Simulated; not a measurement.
# Conductance against length: (C≡C)1 chain with methyl sulfide ends, between Al (111) faces with adatoms, and longer members, part 2 of 2

How fast does the conductance fall as the molecule grows?

DFT PBE, plane waves, PAW; relaxation of a junction, electrodes held but for their tips (the session's first sound run).

So far, conductance of the junction (G₀): step 3 (transmission, 59 atoms, molecule oligoyne 1, methyl sulfide ends, units 1) 0.0368; step 6 (the open system, 61 atoms, molecule oligoyne 2, methyl sulfide ends, units 2) 0.0118.

## 7. Relaxation of the scattering region, 63 atoms, molecule oligoyne 3, methyl sulfide ends, units 3

This step: DFT PBE, plane waves, PAW; relaxation of a junction, electrodes held but for their tips.

System of this step: (C≡C)3 chain with methyl sulfide ends, between Al (111) faces with adatoms. The cell holds 63 atoms: 47 Al, 2 S, 8 C and 6 H. Its edges and angles: a = 8.570 Å, b = 8.570 Å, c = 25.839 Å, α = 90.0°, β = 90.0°, γ = 60.0°. Electrodes: Al (111) 3x3 face with an adatom; the apex atoms were set 12.171 Å apart; the free molecule is CSC#CC#CC#CSC. Regions: lower lead, 28 atoms (28 Al); bridge, 16 atoms (2 S, 8 C and 6 H); upper lead, 19 atoms (19 Al). The structure is stacked along c, and the current runs across the ab planes.

input.yaml

```yaml
crystal:
  lattice:
    - [8.570134188, 0.0, 0.0]
    - [4.285067094, 7.4219539206, 0.0]
    - [0.0, 0.0, 25.8394528796]
  atoms:
    - { symbol: Al, position: [0.833333333, 0.833333333, 0.0] }
    - { symbol: Al, position: [0.833333333, 0.166666667, 0.0] }
    - { symbol: Al, position: [0.833333333, 0.5, 0.0] }
    - { symbol: Al, position: [0.166666667, 0.833333333, 0.0] }
    - { symbol: Al, position: [0.166666667, 0.166666667, 0.0] }
    - { symbol: Al, position: [0.166666667, 0.5, 0.0] }
    - { symbol: Al, position: [0.5, 0.833333333, 0.0] }
    - { symbol: Al, position: [0.5, 0.166666667, 0.0] }
[... 51 atom lines left out ...]
    - { symbol: Al, position: [0.722222222, 0.055555556, 0.909731251] }
    - { symbol: Al, position: [0.055555556, 0.388888889, 0.909731251] }
    - { symbol: Al, position: [0.055555556, 0.722222222, 0.909731251] }
    - { symbol: Al, position: [0.055555556, 0.055555556, 0.909731251] }
kpoints:
  mp_grid: { grid: [2, 2, 1] }
scf:
  occupations: { method: fermi_dirac, width: 0.1 }
hamiltonian:
  xc: pbe
relax:
  constraints:
    - { sites: [0, 1, 2, 3, 4, 5, 6, 7, 8, 9, 10, 11, 12, 13, 14, 15, 16, 17, 18, 19, 20, 21, 22, 23, 24, 25, 26, 45, 46, 47, 48, 49, 50, 51, 52, 53, 54, 55, 56, 57, 58, 59, 60, 61, 62] }
  f_tol: 0.05
  max_steps: 35
```

Started as:

```console
> dft run input.yaml --threads 16 --pin off --max-ram 61440MiB --backend cuda --events-out ev --progress --plain --runs-dir out --max-vram 78GiB
```

Elapsed: 11 s, on 1 × NVIDIA GB200 with 16 threads of Arm Neoverse V2, shared host; peak memory 1.4 GiB; 32 s of CPU time.

The steps of the relaxation:

| step | energy less that of the first step (eV) | largest force component (eV/Å) |
| --- | --- | --- |
| 1 | 0.0000 | 7.1867 |
| 2 | -1.6472 | 3.5827 |
| 3 | -2.0870 | 2.0228 |
| 4 | -2.3011 | 0.7431 |
| 5 | -2.3920 | 0.1384 |
| 6 | -2.4337 | 0.2714 |
| 7 | -2.4549 | 0.1208 |
| 8 | -2.4621 | 0.0898 |
| 9 | -2.4655 | 0.0409 |
| 10 | -2.4665 | 0.0379 |

The atoms that moved most (Å):

| atom | dx | dy | dz | length |
| --- | --- | --- | --- | --- |
| S37 | 0.919 | -0.283 | -0.685 | 1.181 |
| S29 | -0.919 | 0.283 | 0.685 | 1.181 |
| H41 | -0.888 | 0.272 | 0.716 | 1.172 |
| H44 | 0.888 | -0.272 | -0.716 | 1.172 |
| H42 | 0.703 | 0.157 | -0.761 | 1.048 |
| H39 | -0.703 | -0.157 | 0.761 | 1.048 |
| C30 | -0.788 | 0.090 | 0.632 | 1.014 |
| C38 | 0.788 | -0.090 | -0.632 | 1.014 |

The largest force component on a free atom ends at 0.038 eV/Å, under the limit of 0.05. The apex atoms end 12.06 Å apart, and their nearest bridge atoms lie at 3.34 Å (Al–S) and 3.34 Å (Al–S).

## 8. Transmission between the leads, 63 atoms, molecule oligoyne 3, methyl sulfide ends, units 3

This step: DFT PBE, plane waves, PAW; transmission of a junction between electrodes.

Edit input.yaml of step 7 so:

```diff
@@ -33,20 +33,20 @@
     - { symbol: Al, position: [0.722222222, 0.722222222, 0.180537498] }
-    - { symbol: Al, position: [0.5, 0.5, 0.264487435] }
-    - { symbol: S, position: [0.259370437, 0.629343443, 0.318000958] }
-    - { symbol: C, position: [0.156632422, 0.489569123, 0.316726324] }
-    - { symbol: C, position: [0.340172098, 0.585705293, 0.379195143] }
-    - { symbol: C, position: [0.397645649, 0.554973365, 0.422601588] }
-    - { symbol: C, position: [0.47130117, 0.515420392, 0.478295391] }
-    - { symbol: C, position: [0.528699621, 0.484576983, 0.52170466] }
[... 26 atom lines left out ...]
+    - { symbol: H, position: [0.8250599848, 0.633980008, 0.6630224646] }
+    - { symbol: H, position: [1.0266249062, 0.4625652922, 0.6934745043] }
+    - { symbol: Al, position: [0.5078687917, 0.4963299932, 0.7333931045] }
     - { symbol: Al, position: [0.277777778, 0.277777778, 0.819462502] }
@@ -70,3 +70,3 @@
 kpoints:
-  mp_grid: { grid: [2, 2, 1] }
+  mp_grid: { grid: [4, 4, 1] }
 scf:
@@ -75,6 +75,7 @@
   xc: pbe
-relax:
-  constraints:
-    - { sites: [0, 1, 2, 3, 4, 5, 6, 7, 8, 9, 10, 11, 12, 13, 14, 15, 16, 17, 18, 19, 20, 21, 22, 23, 24, 25, 26, 45, 46, 47, 48, 49, 50, 51, 52, 53, 54, 55, 56, 57, 58, 59, 60, 61, 62] }
-  f_tol: 0.05
-  max_steps: 35
+output:
+  transmission: { leads: [[54, 8]], e_range: [-0.7, 0.7], de: 0.035, kmesh: [4, 4] }
+  dos: { projected: true, e_range: [-5, 4] }
+  write_potential: true
+  write_density: true
+  volumetric_format: npy
```

The job ended after 2 min (1 × NVIDIA GB200 with 16 threads; peak memory 11 GiB).

The transmission, one spin by energy, zero at the Fermi level:

| energy (eV) | transmission, one spin |
| --- | --- |
| -0.700 | 0.0762 |
| -0.665 | 0.0284 |
| -0.595 | 0.0192 |
| -0.560 | 0.0165 |
| -0.490 | 0.0164 |
| -0.455 | 0.0226 |
| -0.420 | 0.0102 |
| -0.350 | 0.00719 |
| -0.315 | 0.00652 |
| -0.280 | 0.00624 |
| -0.210 | 0.00593 |
| -0.175 | 0.00582 |
| -0.105 | 0.0104 |
| -0.070 | 0.00565 |
| -0.035 | 0.0149 |
| 0.000 | 0.00457 |
| 0.035 | 0.00452 |
| 0.070 | 0.00464 |
| 0.105 | 0.00483 |
| 0.175 | 0.00581 |
| 0.210 | 0.00607 |
| 0.280 | 0.00679 |
| 0.315 | 0.00766 |
| 0.350 | 0.00745 |
| 0.420 | 0.00805 |
| 0.455 | 0.00847 |
| 0.490 | 0.00924 |
| 0.560 | 0.0127 |
| 0.595 | 0.0156 |
| 0.665 | 0.0267 |
| 0.700 | 0.0398 |

The conductance is 0.00780 G₀; the transmission at the nearest energy alone would give 0.00457 G₀, so T(E) varies within the thermal window. The conductance is 0.66 times that of the last run that gave one. The lead's Hamiltonian steps by 23.6 meV, which the program lets pass, though it counts in the error estimate. The largest term of the program's error estimate is 152 %, from the k-mesh.

## 9. Relaxation of the scattering region, 65 atoms, molecule oligoyne 4, methyl sulfide ends, units 4

This step: DFT PBE, plane waves, PAW; relaxation of a junction, electrodes held but for their tips.

System of this step: (C≡C)4 chain with methyl sulfide ends, between Al (111) faces with adatoms. The cell holds 65 atoms: 47 Al, 2 S, 10 C and 6 H. Cell: a = 8.570 Å, b = 8.570 Å, c = 28.432 Å, α = 90.0°, β = 90.0°, γ = 60.0°. Electrodes: Al (111) 3x3 face with an adatom; the apex atoms were set 14.764 Å apart; the free molecule is CSC#CC#CC#CC#CSC. Regions: lower lead, 28 atoms (28 Al); bridge, 18 atoms (2 S, 10 C and 6 H); upper lead, 19 atoms (19 Al). The structure is stacked along c, and the current runs across the ab planes.

input.yaml

```yaml
crystal:
  lattice:
    - [8.570134188, 0.0, 0.0]
    - [4.285067094, 7.4219539206, 0.0]
    - [0.0, 0.0, 28.4324811196]
  atoms:
    - { symbol: Al, position: [0.833333333, 0.833333333, 0.0] }
    - { symbol: Al, position: [0.833333333, 0.166666667, 0.0] }
    - { symbol: Al, position: [0.833333333, 0.5, 0.0] }
    - { symbol: Al, position: [0.166666667, 0.833333333, 0.0] }
    - { symbol: Al, position: [0.166666667, 0.166666667, 0.0] }
    - { symbol: Al, position: [0.166666667, 0.5, 0.0] }
    - { symbol: Al, position: [0.5, 0.833333333, 0.0] }
    - { symbol: Al, position: [0.5, 0.166666667, 0.0] }
[... 53 atom lines left out ...]
    - { symbol: Al, position: [0.722222222, 0.055555556, 0.917963716] }
    - { symbol: Al, position: [0.055555556, 0.388888889, 0.917963716] }
    - { symbol: Al, position: [0.055555556, 0.722222222, 0.917963716] }
    - { symbol: Al, position: [0.055555556, 0.055555556, 0.917963716] }
kpoints:
  mp_grid: { grid: [2, 2, 1] }
scf:
  occupations: { method: fermi_dirac, width: 0.1 }
hamiltonian:
  xc: pbe
relax:
  constraints:
    - { sites: [0, 1, 2, 3, 4, 5, 6, 7, 8, 9, 10, 11, 12, 13, 14, 15, 16, 17, 18, 19, 20, 21, 22, 23, 24, 25, 26, 47, 48, 49, 50, 51, 52, 53, 54, 55, 56, 57, 58, 59, 60, 61, 62, 63, 64] }
  f_tol: 0.05
  max_steps: 35
```

The job ended after 8.3 s (1 × NVIDIA GB200 with 16 threads; peak memory 1.4 GiB; 27 s of CPU time).

Step by step:

| step | energy less that of the first step (eV) | largest force component (eV/Å) |
| --- | --- | --- |
| 1 | 0.0000 | 7.3189 |
| 2 | -2.2511 | 3.9459 |
| 3 | -2.7978 | 2.2666 |
| 4 | -3.0692 | 0.7406 |
| 5 | -3.1507 | 0.1878 |
| 6 | -3.1822 | 0.2100 |
| 7 | -3.1921 | 0.0780 |
| 8 | -3.2011 | 0.0347 |
| 9 | -3.2051 | 0.0391 |

The atoms that moved most (Å):

| atom | dx | dy | dz | length |
| --- | --- | --- | --- | --- |
| S29 | -0.824 | -0.269 | 0.623 | 1.068 |
| S39 | 0.824 | 0.269 | -0.623 | 1.068 |
| H46 | 0.734 | 0.146 | -0.660 | 0.998 |
| H42 | -0.734 | -0.146 | 0.660 | 0.998 |
| H43 | -0.649 | 0.077 | 0.724 | 0.975 |
| H45 | 0.649 | -0.077 | -0.724 | 0.975 |
| C40 | 0.683 | 0.071 | -0.638 | 0.937 |
| C30 | -0.683 | -0.071 | 0.638 | 0.937 |

The largest force component on a free atom ends at 0.039 eV/Å, under the limit of 0.05. The apex atoms end 14.68 Å apart, and their nearest bridge atoms lie at 3.32 Å (Al–S) and 3.32 Å (Al–S).

## 10. The open system, 65 atoms, molecule oligoyne 4, methyl sulfide ends, units 4

This step: DFT PBE, plane waves, PAW; transmission of a junction between electrodes.

Edit input.yaml of step 9 so:

```diff
@@ -33,22 +33,22 @@
     - { symbol: Al, position: [0.722222222, 0.722222222, 0.164072567] }
-    - { symbol: Al, position: [0.5, 0.5, 0.240366311] }
-    - { symbol: S, position: [0.377132948, 0.37027483, 0.284745031] }
-    - { symbol: C, position: [0.135548063, 0.515734555, 0.281976421] }
-    - { symbol: C, position: [0.409327406, 0.404725939, 0.341630156] }
-    - { symbol: C, position: [0.432558963, 0.428922571, 0.381982175] }
-    - { symbol: C, position: [0.462170158, 0.460088345, 0.433755967] }
-    - { symbol: C, position: [0.485218077, 0.484399194, 0.474109763] }
[... 30 atom lines left out ...]
+    - { symbol: H, position: [1.0124081394, 0.5181943025, 0.6675952273] }
+    - { symbol: H, position: [0.9871418266, 0.5089623773, 0.7302266387] }
+    - { symbol: Al, position: [0.4986222009, 0.496811224, 0.7581000539] }
     - { symbol: Al, position: [0.277777778, 0.277777778, 0.835927433] }
@@ -72,3 +72,3 @@
 kpoints:
-  mp_grid: { grid: [2, 2, 1] }
+  mp_grid: { grid: [4, 4, 1] }
 scf:
@@ -77,6 +77,7 @@
   xc: pbe
-relax:
-  constraints:
-    - { sites: [0, 1, 2, 3, 4, 5, 6, 7, 8, 9, 10, 11, 12, 13, 14, 15, 16, 17, 18, 19, 20, 21, 22, 23, 24, 25, 26, 47, 48, 49, 50, 51, 52, 53, 54, 55, 56, 57, 58, 59, 60, 61, 62, 63, 64] }
-  f_tol: 0.05
-  max_steps: 35
+output:
+  transmission: { leads: [[56, 8]], e_range: [-0.7, 0.7], de: 0.035, kmesh: [4, 4] }
+  dos: { projected: true, e_range: [-5, 4] }
+  write_potential: true
+  write_density: true
+  volumetric_format: npy
```

Wall time 2.1 min (1 × NVIDIA GB200 with 16 threads); peak memory 11 GiB.

The conductance is 0.0131 G₀; the transmission at the nearest energy alone would give 0.00958 G₀, so T(E) varies within the thermal window. The conductance is 1.7 times that of the last run that gave one. The lead's Hamiltonian steps by 21.6 meV, which the program lets pass, though it counts in the error estimate. The largest term of the program's error estimate is 892 %, from the steps of its leads' Hamiltonians or their offsets.

## 11. The series together

Times are for 1 × NVIDIA GB200 with 16 threads of Arm Neoverse V2, shared host. The runs compared:

| no. | molecule | units | transmission at the energy nearest the Fermi level, one spin | step of the lead's Hamiltonian (meV) | conductance of the junction (S/m²) | conductance of the junction (G₀) | added resistance times area (Ω um²) | time | memory (GiB) |
| --- | --- | --- | --- | --- | --- | --- | --- | --- | --- |
| 1 | oligoyne 1, methyl sulfide ends | 1 | 0.02784 | 23.2 | 4.49e12 | 0.03683 | 0.2222 | 2.2 min | 10 |
| 2 | oligoyne 2, methyl sulfide ends | 2 | 0.008277 | 25.1 | 1.43e12 | 0.01177 | 0.6968 | 2 min | 11 |
| 3 | oligoyne 3, methyl sulfide ends | 3 | 0.004572 | 23.6 | 9.51e11 | 0.007804 | 1.051 | 2 min | 11 |
| 4 | oligoyne 4, methyl sulfide ends | 4 | 0.009577 | 21.6 | 1.59e12 | 0.01307 | 0.6272 | 2.1 min | 11 |

The runs together. The transmission by energy, zero at the Fermi level:

| energy (eV) | oligoyne 1, methyl sulfide ends, 1 | oligoyne 2, methyl sulfide ends, 2 | oligoyne 3, methyl sulfide ends, 3 | oligoyne 4, methyl sulfide ends, 4 |
| --- | --- | --- | --- | --- |
| -0.700 | 0.0354 | 0.0123 | 0.0762 | 0.128 |
| -0.595 | 0.0274 | 0.00905 | 0.0192 | 0.0445 |
| -0.490 | 0.0271 | 0.00976 | 0.0164 | 0.0301 |
| -0.455 | 0.0412 | 0.0166 | 0.0226 | 0.0580 |
| -0.385 | 0.027 | 0.00759 | 0.00812 | 0.0158 |
| -0.315 | 0.0239 | 0.00672 | 0.00652 | 0.0124 |
| -0.210 | 0.0241 | 0.00696 | 0.00593 | 0.0116 |
| -0.105 | 0.0244 | 0.00943 | 0.0104 | 0.0202 |
| -0.035 | 0.0735 | 0.0166 | 0.0149 | 0.0286 |
| 0.000 | 0.0278 | 0.00828 | 0.00457 | 0.00958 |
| 0.105 | 0.0246 | 0.00811 | 0.00483 | 0.0100 |
| 0.210 | 0.0267 | 0.00995 | 0.00607 | 0.0125 |
| 0.315 | 0.0280 | 0.0125 | 0.00766 | 0.0172 |
| 0.385 | 0.038 | 0.0135 | 0.00677 | 0.0140 |
| 0.490 | 0.0287 | 0.0126 | 0.00924 | 0.0215 |
| 0.595 | 0.0269 | 0.0150 | 0.0156 | 0.0612 |
| 0.700 | 0.0279 | 0.0187 | 0.0398 | 0.982 |

## 12. What came out

| Item | Value |
| --- | --- |
| conductance, (C≡C)1 chain with methyl sulfide ends | 0.0368 G₀ (one error term of 139 %, so a rough value at best) |
| thermopower, (C≡C)1 chain with methyl sulfide ends | 31.2 μV/K (rough, as the conductance is) |
| conductance, (C≡C)2 chain with methyl sulfide ends | 0.0118 G₀ (one error term of 213 %, so a rough value at best) |
| conductance, (C≡C)3 chain with methyl sulfide ends | 0.00780 G₀ (one error term of 152 %, so a rough value at best) |
| conductance, (C≡C)4 chain with methyl sulfide ends | 0.0131 G₀ (one error term of 892 %, so a rough value at best) |

What this shows: A plain interpolation of the computed T(E) gives 0.00996 G₀ for that run; the program's 0.0118 G₀ comes from its own average, which also places band edges between the computed energies. A plain interpolation of the computed T(E) gives 0.00711 G₀ for that run; the program's 0.00780 G₀ comes from its own average, which also places band edges between the computed energies. A plain interpolation of the computed T(E) gives 0.0143 G₀ for that run; the program's 0.0131 G₀ comes from its own average, which also places band edges between the computed energies. Semilocal functionals put a molecule's frontier levels too near the Fermi level, so conductances off resonance usually come out too high. The mesh of 4 × 4 points across the current is coarse: where the lead's channel count steps, T(E) can show bumps that belong to the mesh. Transport is coherent and elastic here: the atoms are frozen, so scattering by vibrations plays no part. In 1 run the program finds the step of the lead's Hamiltonian too large, so longer leads may change the transmission. One term of the program's error estimate for a conductance, of a junction or of the perfect wire, reaches 892 % in this session. A cell with an odd number of electrons ran without spin; a level of the scatterer near the Fermi level could split if spin were allowed.

[Logs are printed without paths, hosts, clocks, repeated set-up lines and the standing remarks that a program may print on its own settings, such as how far it seeks lower states.]

[Hosts, paths, dates, database ids (printed as entryN), source tags and the programs' standing remarks are cut or masked in the printed files.]
